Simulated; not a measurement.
## Honeycomb AlN monolayer in a perpendicular field

Wanted: the out-of-plane response of the honeycomb AlN monolayer. A positive field points along +c.

Program: an electronic-structure code. Level of theory: plane-wave DFT, PBE-D3(BJ), built-in PAW. Results are calculated unless marked as measured.

### Step 1. Starting point

The cell holds 2 atoms: 1 N and 1 Al. Its edges and angles: a = 3.130 Å, b = 3.130 Å, c = 31.000 Å, α = 90.0°, β = 90.0°, γ = 120.0°. Vacuum lies along c.

Structure file:

```
N Al
1.0
     3.13000    0.00000    0.00000
    -1.56500    2.71066    0.00000
     0.00000    0.00000   31.00000
N Al
1 1
Cartesian
  1.5650 0.9036 15.5000
  0.0000 1.8071 15.5000
```

### Step 2. Relaxing the slab

The starting cell is a guess, so the in-plane lattice and the atoms are relaxed first, with the slab cut off from its images along the normal.

The input, input.yaml:

```yaml
crystal:
  lattice:
    - [3.13, 0.0, 0.0]
    - [-1.565, 2.7106595138, 0.0]
    - [0.0, 0.0, 31.0]
  atoms:
    - { symbol: "N", position: [0.6666666667, 0.3333333333, 0.5] }
    - { symbol: Al, position: [0.3333333333, 0.6666666667, 0.5] }
  periodic: [true, true, false]
kpoints:
  mp_grid: { grid: [12, 12, 1] }
hamiltonian:
  xc: pbe
  dispersion: d3bj
scf:
  occupations: { method: fermi_dirac, width: 0.05 }
  convergence: { dr2_threshold: 1.0e-09 }
relax:
  f_tol: 0.004
  max_steps: 90
  cell: {}
output:
  write_potential: true
  write_density: true
  volumetric_format: npy
```

Command:

```bash
$ dft run input.yaml --threads 2 --pin off --max-ram 3072MiB --backend cpu --events-out ev --progress --plain --runs-dir out
```

Planned after this: single point, field 0; atoms held, field 0.1 V/Å; single point, field -0.1 V/Å; response, atoms held. Settings of the main run: cutoff 420 eV, 18×18×1 k-mesh, smearing width 0.02585 eV, 1 layers, stack honeycomb AlN monolayer.

Q: Predict the gap without field; and equivalent conductor thickness, atoms held.

The induced dipole equals that of a perfect conductor 2.73 Å thick, for a flat layer of atoms; an out-of-plane ε follows only once a thickness t is chosen, by 1 − 1/ε = 2.73 Å / t. The gap stays within 0.01 eV of 2.92 eV over the fields run, up to 0.1 V/Å in size. Semilocal functionals give gaps that are too small, and excitons are not included.

* gap without field: 2.92 eV
* ionisation energy, upper face: 5.32 eV
* electron affinity, upper face: 2.40 eV
* equivalent conductor thickness, atoms held: 2.73 Å

Wall times in the study that this comes from, which may hold more runs than are used here (PBE-D3(BJ), AlN, 2 atoms, cutoff 420 eV), all on 2 threads of AMD EPYC 9R14 (Zen 4), shared host:

| run | k-mesh | runs | wall time |
| --- | --- | --- | --- |
| cell relaxation | 12×12×1 | 1 | 5.2 s |
| SCF, bands and DOS | 18×18×1 | 1 | 2.3 s |
| SCF and bands | 18×18×1 | 2 | 2.5 s each |

[Logs are printed without paths, hosts, clocks, repeated set-up lines and the standing remarks that a program may print on its own settings, such as how far it seeks lower states.]

[Hosts, paths, dates, database ids (printed as entryN), source tags and the programs' standing remarks are cut or masked in the printed files.]

[Maps of the electrostatic potential energy from the program leave out the sawtooth potential of an applied field or a dipole correction, so their vacuum need not be flat; planar profiles and work functions include it.]
